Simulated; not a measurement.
## How fast states decay through SrBeI4

A new crystal, SrBeI4: structure, gap and complex bands. It is built by putting Be for Ba in the BaSrI4 structure of space group R-3m, with the volume rescaled by atomic radii. The parent structure comes from the Materials Project.

Calculated with an electronic-structure code; LDA DFT, plane waves, PAW files, in the first sound run; inputs show where later runs differ.

The structure was built from a prototype and need not be the compound's stable phase.

## Step 1: The structure

The structure is trigonal, space group R-3m (No. 166). Conventional cell: a = 5.428 Å, b = 5.428 Å, c = 25.974 Å, α = 90.00°, β = 90.00°, γ = 120.00°. Nearest to Be lie 8 I at 3.33 to 3.35 Å. Sr has 8 I at 3.19 to 3.28 Å nearest. Nearest to I lie 1 Sr at 3.19 Å. I has 3 Sr at 3.28 Å and 1 Be at 3.35 Å nearest. It derives from BaSrI4. Be for Ba in the BaSrI4 structure of space group R-3m. Farther neighbours and most contacts between anions are not listed.

## Step 2: Relaxing the new crystal

The substituted atoms don't fit the parent's cell, so cell and atoms relax together. A small smearing keeps the run stable in case the gap closes on the way.

The input, input.yaml:

```yaml
crystal:
  lattice:
    - [2.7137582073, 1.5667890315, 8.6579370971]
    - [-2.7137582073, 1.5667890315, 8.6579370971]
    - [0.0, -3.133578063, 8.6579370971]
  atoms:
    - { symbol: Be, position: [0.0, 0.0, 0.0] }
    - { symbol: Sr, position: [0.5, 0.5, 0.5] }
    - { symbol: I, position: [0.622801, 0.622801, 0.622801] }
    - { symbol: I, position: [0.870903, 0.870903, 0.870903] }
    - { symbol: I, position: [0.129097, 0.129097, 0.129097] }
    - { symbol: I, position: [0.377199, 0.377199, 0.377199] }
kpoints:
  mp_grid: { grid: [6, 6, 6] }
scf:
  occupations: { method: gaussian, width: 0.03 }
hamiltonian:
  xc: lda
output:
  forces: true
  stress: true
relax:
  f_tol: 0.02
  max_steps: 60
  cell: {}
```

Launch:

```sh
$ dft run input.yaml --threads 2 --pin off --max-ram 4096MiB --backend cpu --events-out ev --progress --plain --runs-dir out
```

Numbers of over 12 decimals in the logs are rounded to 6 here.

The program printed:

```text
basis.fft_grid_basis auto: the FFT boxes are laid along the combinations [[1, 0, -1], [0, 1, -1], [0, 0, 1]] of the cell's own vectors, 5.428, 5.428 and 9.208 Å long. The dense box has 40×40×64 points. Along the cell's own vectors, as sized, it would have 64×64×64, 2.56 times as many. Of the 12 symmetry operations that the crystal satisfies within crystal.symmetry.tolerance (time reversal apart; of a slab, those that [...]
Engine: dft, x86_64-unknown-linux-gnu
Pseudopotentials: kind: paw
Pseudopotential: Be, paw, valence charge 2, recommended cutoff 420 eV (normal), Be.paw
Pseudopotential: Sr, paw, valence charge 10, recommended cutoff 420 eV (normal), Sr.paw
Pseudopotential: I, paw, valence charge 17, recommended cutoff 420 eV (normal), I.paw
Functional definition: SPW92
  exchange = slater_x
  correlation = pw_c
Crystal: 6 atoms, lattice volume = 220.875 Å³
Basis set: ecut = 420 eV, 4271 PW (Γ), FFT grids on a1−a3, a2−a3, a3
Bands: 48, of which v1, the nominal top of the filled ones, is band 40 counted from 1 (39 counted from 0)
Symmetry: 12 space group operations
Space group: R-3m (ITA 166), of the structure as read, at distance tolerance 6.0e-5 Å
k-points: 32 of 216
Non-local potential: Be, projectors of the file, l = 0: 2, l = 1: 2, l = 2: 1
Non-local potential: Sr, projectors of the file, l = 0: 3, l = 1: 2, l = 2: 2
Non-local potential: I, projectors of the file, l = 0: 2, l = 1: 2, l = 2: 2, l = 3: 2
PAW form: soft (Blöchl's): semilocal exchange-correlation on the pseudo side does not see the compensation charge
PAW frozen core: Be, regenerated for the run's functional, and the local potential with it (the file was generated under x = pbe(κ = 0.804, μ = 0.219515), c = pbe(β = 0.066725))
PAW frozen core: Sr, regenerated for the run's functional, and the local potential with it (the file was generated under x = pbe(κ = 0.804, μ = 0.219515), c = pbe(β = 0.066725))
PAW frozen core: I, regenerated for the run's functional, and the local potential with it (the file was generated under x = pbe(κ = 0.804, μ = 0.219515), c = pbe(β = 0.066725))
PAW one-centre angular grid: Be, 110 points (default); XC on 64 Gauss nodes
PAW one-centre angular grid: Sr, 110 points (default); XC on 64 Gauss nodes
PAW one-centre angular grid: I, 590 points (default); XC on 64 Gauss nodes
Initial density: superposition of atomic densities (neutral atoms: chi_scale 0, normalization atom), corrected by the library's trained network
Initial wavefunctions: pseudopotential atomic-orbital guess
Functional: x = slater, c = lda
SCF iter   1: F=—  HF=-32958.608315 eV  |F-HF|=—  |Δ(HF+E_count)|=         —  Δρ=5.39e-3  dr2=1.74e-1  ethr=1.77e-3  ⟨swp⟩=9.9  Hψ=7725  notcnv=0  defer=12
preconditioner: auto → Resta (q_TF=auto, 2.303 Å⁻¹)  ε∞=4.0  [insulator: Δε(μ)=0.279 eV  Ē_g=8.192 eV  σ=0.030 eV  W_gap=1.00  n_scr=36 (ndim 8)  ℏωp=14.1 eV  f_vac=0.101  D(μ)=0.00/eV (n_scr^D=0)  ε∞_Penn≈4.0]
SCF iter   2: F=—  HF=-32958.578723 eV  |F-HF|=—  |Δ(HF+E_count)|=   2.96e-2  Δρ=2.43e-3  dr2=1.56e-2  ethr=2.18e-4  ⟨swp⟩=3.0  Hψ=2052  notcnv=0  defer=122
SCF iter   3: F=—  HF=-32958.576323 eV  |F-HF|=—  |Δ(HF+E_count)|=   2.40e-3  Δρ=8.43e-4  dr2=1.74e-3  ethr=1.95e-5  ⟨swp⟩=2.2  Hψ=2073  notcnv=0  defer=122
SCF iter   4: F=—  HF=-32958.576221 eV  |F-HF|=—  |Δ(HF+E_count)|=   1.03e-4  Δρ=1.85e-4  dr2=1.49e-4  ethr=2.18e-6  ⟨swp⟩=2.2  Hψ=1941  notcnv=0  defer=122
SCF iter   5: F=—  HF=-32958.576215 eV  |F-HF|=—  |Δ(HF+E_count)|=   5.80e-6  Δρ=5.44e-5  dr2=9.92e-6  ethr=1.86e-7  ⟨swp⟩=2.0  Hψ=1965  notcnv=0  defer=122
SCF iter   6: F=—  HF=-32958.576270 eV  |F-HF|=—  |Δ(HF+E_count)|=   5.53e-5  Δρ=1.71e-5  dr2=1.40e-6  ethr=1.24e-8  ⟨swp⟩=2.3  Hψ=2322  notcnv=0  defer=122
SCF iter   7: F=—  HF=-32958.576271 eV  |F-HF|=—  |Δ(HF+E_count)|=   7.99e-7  Δρ=5.08e-6  dr2=1.57e-7  ethr=1.75e-9  ⟨swp⟩=2.6  Hψ=2345  notcnv=0  defer=122
SCF iter   8: F=-32958.576271 eV  HF=-32958.576271 eV  |F-HF|=3.66e-9  |Δ(HF+E_count)|=   8.24e-8  Δρ=1.59e-6  dr2=1.09e-8  ethr=1.25e-10  ⟨swp⟩=4.4  Hψ=4930  notcnv=0
SCF 1 converged in 8 iterations: F = -32958.576271 eV  dr2 = 1.09e-8
  greatest PAW one-centre occupation: 1.000 electrons in one spin orbital (limit 2), on the I atom at site 4 (counted from 0), in its partial waves of l = 2
relax step   1: F+E_penalty+E_count = -32958.57627091 eV  Δ(F+E_penalty+E_count) = +0.000e0 eV  max|allowed force component| = 9.259e-1 eV/Å  Δτ_max = 0.0000 Å  P = -1.246 GPa  Ω = 220.875 Å³  (8 SCF iters, dr2 threshold 1.00e-7 eV, accepted)
Crystal: 6 atoms, lattice volume = 212.006 Å³
Basis set: ecut = 420 eV, 4133 PW (Γ), FFT grids on a1−a3, a2−a3, a3
Initial density: handed on by an earlier stage of this run
Initial wavefunctions: those handed on with the density
iter 1 solved again at ethr=6.15e-5 eV; its pass at ethr=3.10e-3 eV (dr2=4.92e-2 eV) is discarded
SCF iter   1: F=—  HF=-32959.156111 eV  |F-HF|=—  |Δ(HF+E_count)|=         —  Δρ=5.31e-3  dr2=5.06e-2  ethr=6.15e-5  ⟨swp⟩=3.4  Hψ=8737  notcnv=0
preconditioner: auto → Resta (q_TF=auto, 2.319 Å⁻¹)  ε∞=4.1  [insulator: Δε(μ)=0.260 eV  Ē_g=8.254 eV  σ=0.030 eV  W_gap=1.00  n_scr=36 (ndim 8)  ℏωp=14.4 eV  f_vac=0.087  D(μ)=0.00/eV (n_scr^D=0)  ε∞_Penn≈4.1]
SCF iter   2: F=—  HF=-32959.144951 eV  |F-HF|=—  |Δ(HF+E_count)|=   1.12e-2  Δρ=2.71e-3  dr2=1.13e-2  ethr=6.15e-5  ⟨swp⟩=3.4  Hψ=2489  notcnv=0
SCF iter   3: F=—  HF=-32959.142543 eV  |F-HF|=—  |Δ(HF+E_count)|=   2.41e-3  Δρ=3.80e-4  dr2=3.21e-4  ethr=1.42e-5  ⟨swp⟩=2.0  Hψ=2148  notcnv=0
SCF iter   4: F=—  HF=-32959.142621 eV  |F-HF|=—  |Δ(HF+E_count)|=   7.75e-5  Δρ=9.24e-5  dr2=2.50e-5  ethr=4.02e-7  ⟨swp⟩=2.2  Hψ=2110  notcnv=0
SCF iter   5: F=—  HF=-32959.142626 eV  |F-HF|=—  |Δ(HF+E_count)|=   5.72e-6  Δρ=2.55e-5  dr2=2.33e-6  ethr=3.13e-8  ⟨swp⟩=2.2  Hψ=2293  notcnv=0
SCF iter   6: F=-32959.142627 eV  HF=-32959.142627 eV  |F-HF|=3.19e-8  |Δ(HF+E_count)|=   1.08e-6  Δρ=8.74e-6  dr2=3.09e-7  ethr=7.50e-10  ⟨swp⟩=5.0  Hψ=5326  notcnv=0
SCF 2 converged in 6 iterations: F = -32959.142627 eV  dr2 = 3.09e-7
  greatest PAW one-centre occupation: 1.000 electrons in one spin orbital (limit 2), on the I atom at site 5 (counted from 0), in its partial waves of l = 2
relax step   2: F+E_penalty+E_count = -32959.14262739 eV  Δ(F+E_penalty+E_count) = -5.664e-1 eV  max|allowed force component| = 5.905e-1 eV/Å  Δτ_max = 0.1985 Å  P = -1.188 GPa  Ω = 212.006 Å³  energy of the carried Pulay correction = +1.355e-3 eV  (6 SCF iters, dr2 threshold 6.00e-7 eV, accepted)
Crystal: 6 atoms, lattice volume = 201.936 Å³
[...]
relax step   4: F+E_penalty+E_count = -32959.67038860 eV  Δ(F+E_penalty+E_count) = -2.476e-1 eV  max|allowed force component| = 3.046e-2 eV/Å  Δτ_max = 0.1662 Å  P = +0.907 GPa  Ω = 195.324 Å³  energy of the carried Pulay correction = +4.179e-3 eV  (6 SCF iters, dr2 threshold 6.00e-7 eV, accepted)
relax step   5: F+E_penalty+E_count = -32959.91774916 eV  Δ(F+E_penalty+E_count) = -2.474e-1 eV  max|allowed force component| = 4.916e-1 eV/Å  Δτ_max = 0.0852 Å  P = +1.577 GPa  Ω = 194.417 Å³  energy of the carried Pulay correction = +4.344e-3 eV  (6 SCF iters, dr2 threshold 6.00e-7 eV, accepted)
relax step   6: F+E_penalty+E_count = -32960.20204583 eV  Δ(F+E_penalty+E_count) = -2.843e-1 eV  max|allowed force component| = 4.992e-1 eV/Å  Δτ_max = 0.0931 Å  P = +1.198 GPa  Ω = 198.613 Å³  energy of the carried Pulay correction = +3.591e-3 eV  (6 SCF iters, dr2 threshold 6.00e-7 eV, accepted)
relax step   7: F+E_penalty+E_count = -32960.39907468 eV  Δ(F+E_penalty+E_count) = -1.970e-1 eV  max|allowed force component| = 3.257e-1 eV/Å  Δτ_max = 0.1955 Å  P = -0.242 GPa  Ω = 205.538 Å³  energy of the carried Pulay correction = +2.404e-3 eV  (6 SCF iters, dr2 threshold 6.00e-7 eV, accepted)
relax step   8: F+E_penalty+E_count = -32960.50993749 eV  Δ(F+E_penalty+E_count) = -1.109e-1 eV  max|allowed force component| = 2.086e-1 eV/Å  Δτ_max = 0.2000 Å  P = -0.455 GPa  Ω = 203.381 Å³  energy of the carried Pulay correction = +2.767e-3 eV  (6 SCF iters, dr2 threshold 6.00e-7 eV, accepted)
relax step   9: F+E_penalty+E_count = -32960.58711349 eV  Δ(F+E_penalty+E_count) = -7.718e-2 eV  max|allowed force component| = 3.088e-1 eV/Å  Δτ_max = 0.1948 Å  P = +0.521 GPa  Ω = 196.947 Å³  energy of the carried Pulay correction = +3.887e-3 eV  (6 SCF iters, dr2 threshold 6.00e-7 eV, accepted)
relax step  10: F+E_penalty+E_count = -32960.62089172 eV  Δ(F+E_penalty+E_count) = -3.378e-2 eV  max|allowed force component| = 7.126e-2 eV/Å  Δτ_max = 0.1044 Å  P = -0.059 GPa  Ω = 196.077 Å³  energy of the carried Pulay correction = +4.043e-3 eV  (5 SCF iters, dr2 threshold 6.00e-7 eV, accepted)
relax step  11: F+E_penalty+E_count = -32960.62370206 eV  Δ(F+E_penalty+E_count) = -2.810e-3 eV  max|allowed force component| = 1.191e-2 eV/Å  Δτ_max = 0.0425 Å  P = -0.000 GPa  Ω = 194.921 Å³  energy of the carried Pulay correction = +4.252e-3 eV  (5 SCF iters, dr2 threshold 3.17e-7 eV, accepted)
relax step  12: F+E_penalty+E_count = -32960.62969864 eV  Δ(F+E_penalty+E_count) = -5.997e-3 eV  max|allowed force component| = 1.202e-2 eV/Å  Δτ_max = 0.0000 Å  P = +0.073 GPa  Ω = 194.921 Å³  stress off target by 1.06e-1 GPa  SCF on the basis re-selected at this cell (its energy is not comparable with the rows above)  (6 SCF iters)
relax step  13: F+E_penalty+E_count = -32960.62977594 eV  Δ(F+E_penalty+E_count) = -7.729e-5 eV  max|allowed force component| = 5.224e-3 eV/Å  Δτ_max = 0.0092 Å  P = -0.037 GPa  Ω = 196.064 Å³  energy of the carried Pulay correction = -1.883e-4 eV  (5 SCF iters, dr2 threshold 2.82e-8 eV, accepted)
relax step  14: F+E_penalty+E_count = -32960.62993558 eV  Δ(F+E_penalty+E_count) = -1.596e-4 eV  max|allowed force component| = 2.247e-3 eV/Å  Δτ_max = 0.0031 Å  P = -0.011 GPa  Ω = 195.733 Å³  energy of the carried Pulay correction = -1.345e-4 eV  (5 SCF iters, dr2 threshold 7.41e-9 eV, accepted)
iter 1 solved again at ethr=3.17e-6 eV; its pass at ethr=3.10e-3 eV (dr2=2.54e-3 eV) is discarded
SCF iter   1: F=—  HF=-32960.629916 eV  |F-HF|=—  |Δ(HF+E_count)|=         —  Δρ=2.34e-4  dr2=2.24e-6  ethr=3.17e-6  ⟨swp⟩=3.1  Hψ=11672  notcnv=0
eigensolver tolerance schedule: the retry pair's looser diagonalisation over-reported the residual by 1132.97 of it (diagonalisation noise at an unbounded share of the residual, at the tolerance the schedule requests for it); recorded, not acted on — ethr = c·dr2/N_el stays at c = 1.0e-1
preconditioner: auto → Resta (q_TF=auto, 2.350 Å⁻¹)  ε∞=4.0  [insulator: Δε(μ)=1.754 eV  Ē_g=8.616 eV  σ=0.030 eV  W_gap=1.00  n_scr=46 (ndim 8)  ℏωp=15.0 eV  f_vac=0.001  D(μ)=0.00/eV (n_scr^D=0)  ε∞_Penn≈4.0]
SCF iter   2: F=—  HF=-32960.630044 eV  |F-HF|=—  |Δ(HF+E_count)|=   1.28e-4  Δρ=1.18e-4  dr2=5.71e-7  ethr=2.80e-9  ⟨swp⟩=3.7  Hψ=3518  notcnv=0
SCF iter   3: F=—  HF=-32960.630076 eV  |F-HF|=—  |Δ(HF+E_count)|=   3.20e-5  Δρ=4.08e-6  dr2=1.12e-8  ethr=7.14e-10  ⟨swp⟩=1.3  Hψ=1552  notcnv=0
SCF iter   4: F=—  HF=-32960.630076 eV  |F-HF|=—  |Δ(HF+E_count)|=   1.67e-8  Δρ=1.04e-6  dr2=1.02e-9  ethr=1.40e-11  ⟨swp⟩=2.0  Hψ=2825  notcnv=0
SCF iter   5: F=—  HF=-32960.630076 eV  |F-HF|=—  |Δ(HF+E_count)|=  2.55e-10  Δρ=5.14e-7  dr2=2.88e-10  ethr=1.27e-12  ⟨swp⟩=2.0  Hψ=1630  notcnv=0
SCF iter   6: F=-32960.630076 eV  HF=-32960.630076 eV  |F-HF|=0.00e0  |Δ(HF+E_count)|=  9.46e-11  Δρ=3.77e-8  dr2=2.63e-12  ethr=1.00e-12  ⟨swp⟩=4.9  Hψ=6494  notcnv=0
SCF 15 converged in 6 iterations: F = -32960.630076 eV  dr2 = 2.63e-12
relax step  15: F+E_penalty+E_count = -32960.63007604 eV  Δ(F+E_penalty+E_count) = -1.405e-4 eV  max|allowed force component| = 2.242e-3 eV/Å  Δτ_max = 0.0000 Å  P = -0.011 GPa  Ω = 195.733 Å³  stress off target by 2.11e-2 GPa  SCF on the basis re-selected at this cell (its energy is not comparable with the rows above)  (6 SCF iters)
basis re-selected at this cell: Δ(F+E_penalty+E_count) = -1.405e-4 eV, ΔP = -0.000 GPa vs the last step (what re-selecting the basis moved, of the pressure what is left beyond the Pulay correction that the steps carried, after the strain that the cell walked since its last selection, with what the two solves' SCF thresholds leave and, on support functions, any second-order correction that the steps lacked; it is no m [...]
SCF converged after 6 iterations
Free energy (F): -32960.630076 eV
Harris-Foulkes:  -32960.630076 eV  (|F-HF|=0.00e0)
Internal energy: -32960.630076 eV  (E = F + TS)
E sigma→0 (E₀):  -32960.630076 eV
Fermi energy:    8.283752 eV
--- Per-component energies (eV) ---
  E_band       = -1567.190610
  E_kinetic    = 1022.910214
  E_local      = -8357.437252  (includes V_loc(G=0)·N_el)
  E_nonlocal   = -131.703471
  E_hartree    = 4160.179387
  E_xc         = -700.277891
  E_vxc        = -697.234575  (∫ρ·V_xc dr)
  E_paw        = -21292.165512  (= ΣΔE_a)
  E_vpaw       = -1724.084488  (= ΣTr[D̂ρ^β])
  E_aug_tail   = 0.000208  (compensation charges beyond the density's cutoff)
  E_ewald      = -7665.585041
  E_core_change = 3.449283  (= ΣΔE_core)
  E_smearing   = -0.000000  (= −TS)
  E_closure    = 0.000000  (closes the sum)
  Σ components = -32960.630076   (vs F -32960.630076, Δ=0.00e0)
--- Forces (eV/Å), atoms counted from 1 ---
  atom   1  Be    -0.00000000     0.00000000     0.00000000
  atom   2  Sr     0.00000000    -0.00000000     0.00000000
  atom   3  I      0.00000000     0.00000000    -0.00149609
  atom   4  I     -0.00000000     0.00000000    -0.00224177
  atom   5  I      0.00000000    -0.00000000     0.00224177
  atom   6  I     -0.00000000    -0.00000000     0.00149609
  max |Σ_I F_I| component: 4.63e-18 eV/Å
--- Stress (GPa, compression-positive) ---
       -0.005405       0.000000       0.000000
        0.000000      -0.005405      -0.000000
        0.000000      -0.000000      -0.021114
  P = ⅓ Tr σ = -0.0106 GPa (-0.106 kbar)
--- Relaxed structure (13 steps of the walk, 13 accepted, 2 SCFs on fresh bases) ---
  F+E_penalty+E_count = -32960.63007604 eV   max|allowed force component| = 2.242e-3 eV/Å   (the final SCF, on the basis selected at the relaxed cell)
  cell:  # Å, volume = 195.7328 Å³
    - [3.057405, 1.765193, 6.044593]
    - [-3.057405, 1.765193, 6.044593]
    - [0, -3.530387, 6.044593]
  atoms:
    - { symbol: Be, position: [-8.042316786813213e-19, -8.042316786813213e-19, -8.042316786813213e-19] }
    - { symbol: Sr, position: [0.500000, 0.500000, 0.500000] }
    - { symbol: I, position: [0.672481, 0.672481, 0.672481] }
    - { symbol: I, position: [0.875392, 0.875392, 0.875392] }
    - { symbol: I, position: [0.124608, 0.124608, 0.124608] }
    - { symbol: I, position: [0.327519, 0.327519, 0.327519] }
```

It took 30 s on 2 threads of AMD EPYC 9R45, shared host; peak memory 0.7 GiB; 59 s of CPU time.

Relaxation path:

| step | energy less that of the first step (eV) | largest force component (eV/Å) | pressure (GPa) | volume (Å³) |
| --- | --- | --- | --- | --- |
| 1 | 0.0000 | 0.9259 | -1.25 | 220.88 |
| 2 | -0.5664 | 0.5905 | -1.19 | 212.01 |
| 3 | -0.8465 | 0.2942 | -0.17 | 201.94 |
| 4 | -1.0941 | 0.0305 | 0.91 | 195.32 |
| 5 | -1.3415 | 0.4916 | 1.58 | 194.42 |
| 6 | -1.6258 | 0.4992 | 1.20 | 198.61 |
| 7 | -1.8228 | 0.3257 | -0.24 | 205.54 |
| 8 | -1.9337 | 0.2086 | -0.45 | 203.38 |
| 9 | -2.0108 | 0.3088 | 0.52 | 196.95 |
| 10 | -2.0446 | 0.0713 | -0.06 | 196.08 |
| 11 | -2.0474 | 0.0119 | 0.00 | 194.92 |
| 12* | -2.0534 | 0.0120 | 0.07 | 194.92 |
| 13 | -2.0535 | 0.0052 | -0.04 | 196.06 |
| 14 | -2.0537 | 0.0022 | -0.01 | 195.73 |
| 15* | -2.0538 | 0.0022 | -0.01 | 195.73 |

Relaxation steps marked * repeat the geometry before them on a plane-wave basis chosen anew for their cell, so energy and pressure can jump there.

Forces are held to the 12 operations that the run works with; a distortion that breaks them can't arise in this run.

| cell as run | before | after | change |
| --- | --- | --- | --- |
| a (Å) | 9.208 | 7.000 | -24.0 % |
| b (Å) | 9.208 | 7.000 | -24.0 % |
| c (Å) | 9.208 | 7.000 | -24.0 % |
| α (°) | 34.28 | 51.80 | +51.1 % |
| β (°) | 34.28 | 51.80 | +51.1 % |
| γ (°) | 34.28 | 51.80 | +51.1 % |
| volume (Å³/atom) | 36.81 | 32.62 | -11.4 % |

The atoms that moved most (Å, as changes of fractional coordinates times the final cell):

| atom | dx | dy | dz | length |
| --- | --- | --- | --- | --- |
| I6 | 0.000 | 0.000 | -0.901 | 0.901 |
| I3 | 0.000 | 0.000 | 0.901 | 0.901 |
| I5 | 0.000 | 0.000 | -0.081 | 0.081 |
| I4 | 0.000 | 0.000 | 0.081 | 0.081 |

Numbers from this step:

* free energy: -32960.6301 eV
* Fermi energy: 8.284 eV
* pressure: -0.01064 GPa

The largest force component on a free atom ends at 0.0022 eV/Å.

## Step 3: Band edges

The energy window and the wavevectors of the next steps follow from the band edges, so these are searched first, off the mesh as well.

The input, input.yaml:

```yaml
crystal:
  lattice:
    - [3.057404765, 1.7651934641, 6.0445932815]
    - [-3.057404765, 1.7651934641, 6.0445932815]
    - [0.0, -3.5303869282, 6.0445932815]
  atoms:
    - { symbol: Be, position: [0.0, 0.0, 0.0] }
    - { symbol: Sr, position: [0.5, 0.5, 0.5] }
    - { symbol: I, position: [0.6724808009, 0.6724808009, 0.6724808009] }
    - { symbol: I, position: [0.8753917098, 0.8753917098, 0.8753917098] }
    - { symbol: I, position: [0.1246082902, 0.1246082902, 0.1246082902] }
    - { symbol: I, position: [0.3275191991, 0.3275191991, 0.3275191991] }
kpoints:
  mp_grid: { grid: [6, 6, 6] }
  band_path: { path: [VBM, CBM], npoints: 30 }
scf:
  occupations: { method: fixed }
hamiltonian:
  xc: lda
output:
  eigenvalues: true
  write_potential: true
  write_density: true
  volumetric_format: npy
```

The program printed:

```text
[...]
Crystal: 6 atoms, lattice volume = 195.733 Å³
Basis set: ecut = 420 eV, 3861 PW (Γ)
Bands: 48, of which v1, the nominal top of the filled ones, is band 40 counted from 1 (39 counted from 0)
Symmetry: 12 space group operations
[...]
k-points: 32 of 216
[...]
SCF iter   1: F=—  HF=-32960.633064 eV  |F-HF|=—  |Δ(HF+E_count)|=         —  Δρ=4.43e-3  dr2=1.97e-2  ethr=1.77e-3  ⟨swp⟩=7.0  Hψ=6183  notcnv=0  defer=160
[...]
SCF iter   6: F=-32960.630076 eV  HF=-32960.630076 eV  |F-HF|=1.18e-8  |Δ(HF+E_count)|=   3.30e-8  Δρ=5.45e-6  dr2=7.31e-8  ethr=1.25e-10  ⟨swp⟩=16.5  Hψ=8297  notcnv=0
SCF 1 converged in 6 iterations: F = -32960.630076 eV  dr2 = 7.31e-8
[...]
NSCF: frozen V_eff on 32 k-points
[...]
SCF converged after 6 iterations
Free energy (F): -32960.630076 eV
[...]
Internal energy: -32960.630076 eV  (E = F + TS)
E sigma→0 (E₀):  -32960.630076 eV
Fermi energy:    7.406137 eV
[...]
--- Band table (eV; the first three rows and the last of 32) ---
  k-point 0: bands = [... 36 lower, 5.2640, 5.3210, 6.4823, 6.4823, 9.1603, 10.5136, 10.5136, 10.7817, ... 4 higher]
  k-point 1: bands = [... 36 lower, 5.2143, 5.2739, 6.2410, 6.6036, 9.7517, 9.9230, 10.4283, 10.4571, ... 4 higher]
  k-point 2: bands = [... 36 lower, 5.1703, 5.3521, 6.3558, 6.8722, 9.3121, 10.2283, 10.2406, 10.4328, ... 4 higher]
  k-point 31: bands = [... 36 lower, 4.6604, 5.8249, 6.3333, 6.3333, 9.5782, 9.6845, 9.6845, 10.2601, ... 4 higher]
```

The job ended after 8.9 s (2 threads; peak memory 0.62 GiB).

The column dr2 measures how far the density is from self-consistency, as an energy; F and HF (Harris–Foulkes) agree once it is small.

This step gave:

- Fermi energy: 7.406 eV
- gap on the k-mesh: 1.754 eV
- gap on path: 1.754 eV, by band count; negative where bands overlap
- direct gap on path: 2.167 eV
- edge places on path: 0, 0.6850 1/A along the path

Electronic bands along the path, in eV, zero at the Fermi level (highest filled level under fixed occupations); v1 is the highest filled band, c1 the lowest empty one:

| point | v4 | v3 | v2 | v1 | c1 | c2 | c3 | c4 |
| --- | --- | --- | --- | --- | --- | --- | --- | --- |
| VBM | -1.81 | -1.74 | -1.62 | 0.00 | 2.17 | 2.42 | 2.53 | 2.97 |
| halfway | -2.25 | -2.11 | -1.18 | -0.61 | 2.08 | 2.73 | 2.91 | 3.14 |
| CBM | -2.14 | -2.09 | -0.92 | -0.92 | 1.75 | 3.11 | 3.11 | 3.38 |

The searched edges give 1.75 eV, as on the mesh.

(Continued in part 2 of 3.)

[Logs are printed without paths, hosts, clocks, repeated set-up lines and the standing remarks that a program may print on its own settings, such as how far it seeks lower states.]

[Hosts, paths, dates, database ids (printed as entryN), source tags and the programs' standing remarks are cut or masked in the printed files.]

[New means built here by substitution; the compound itself may be known and measured.]
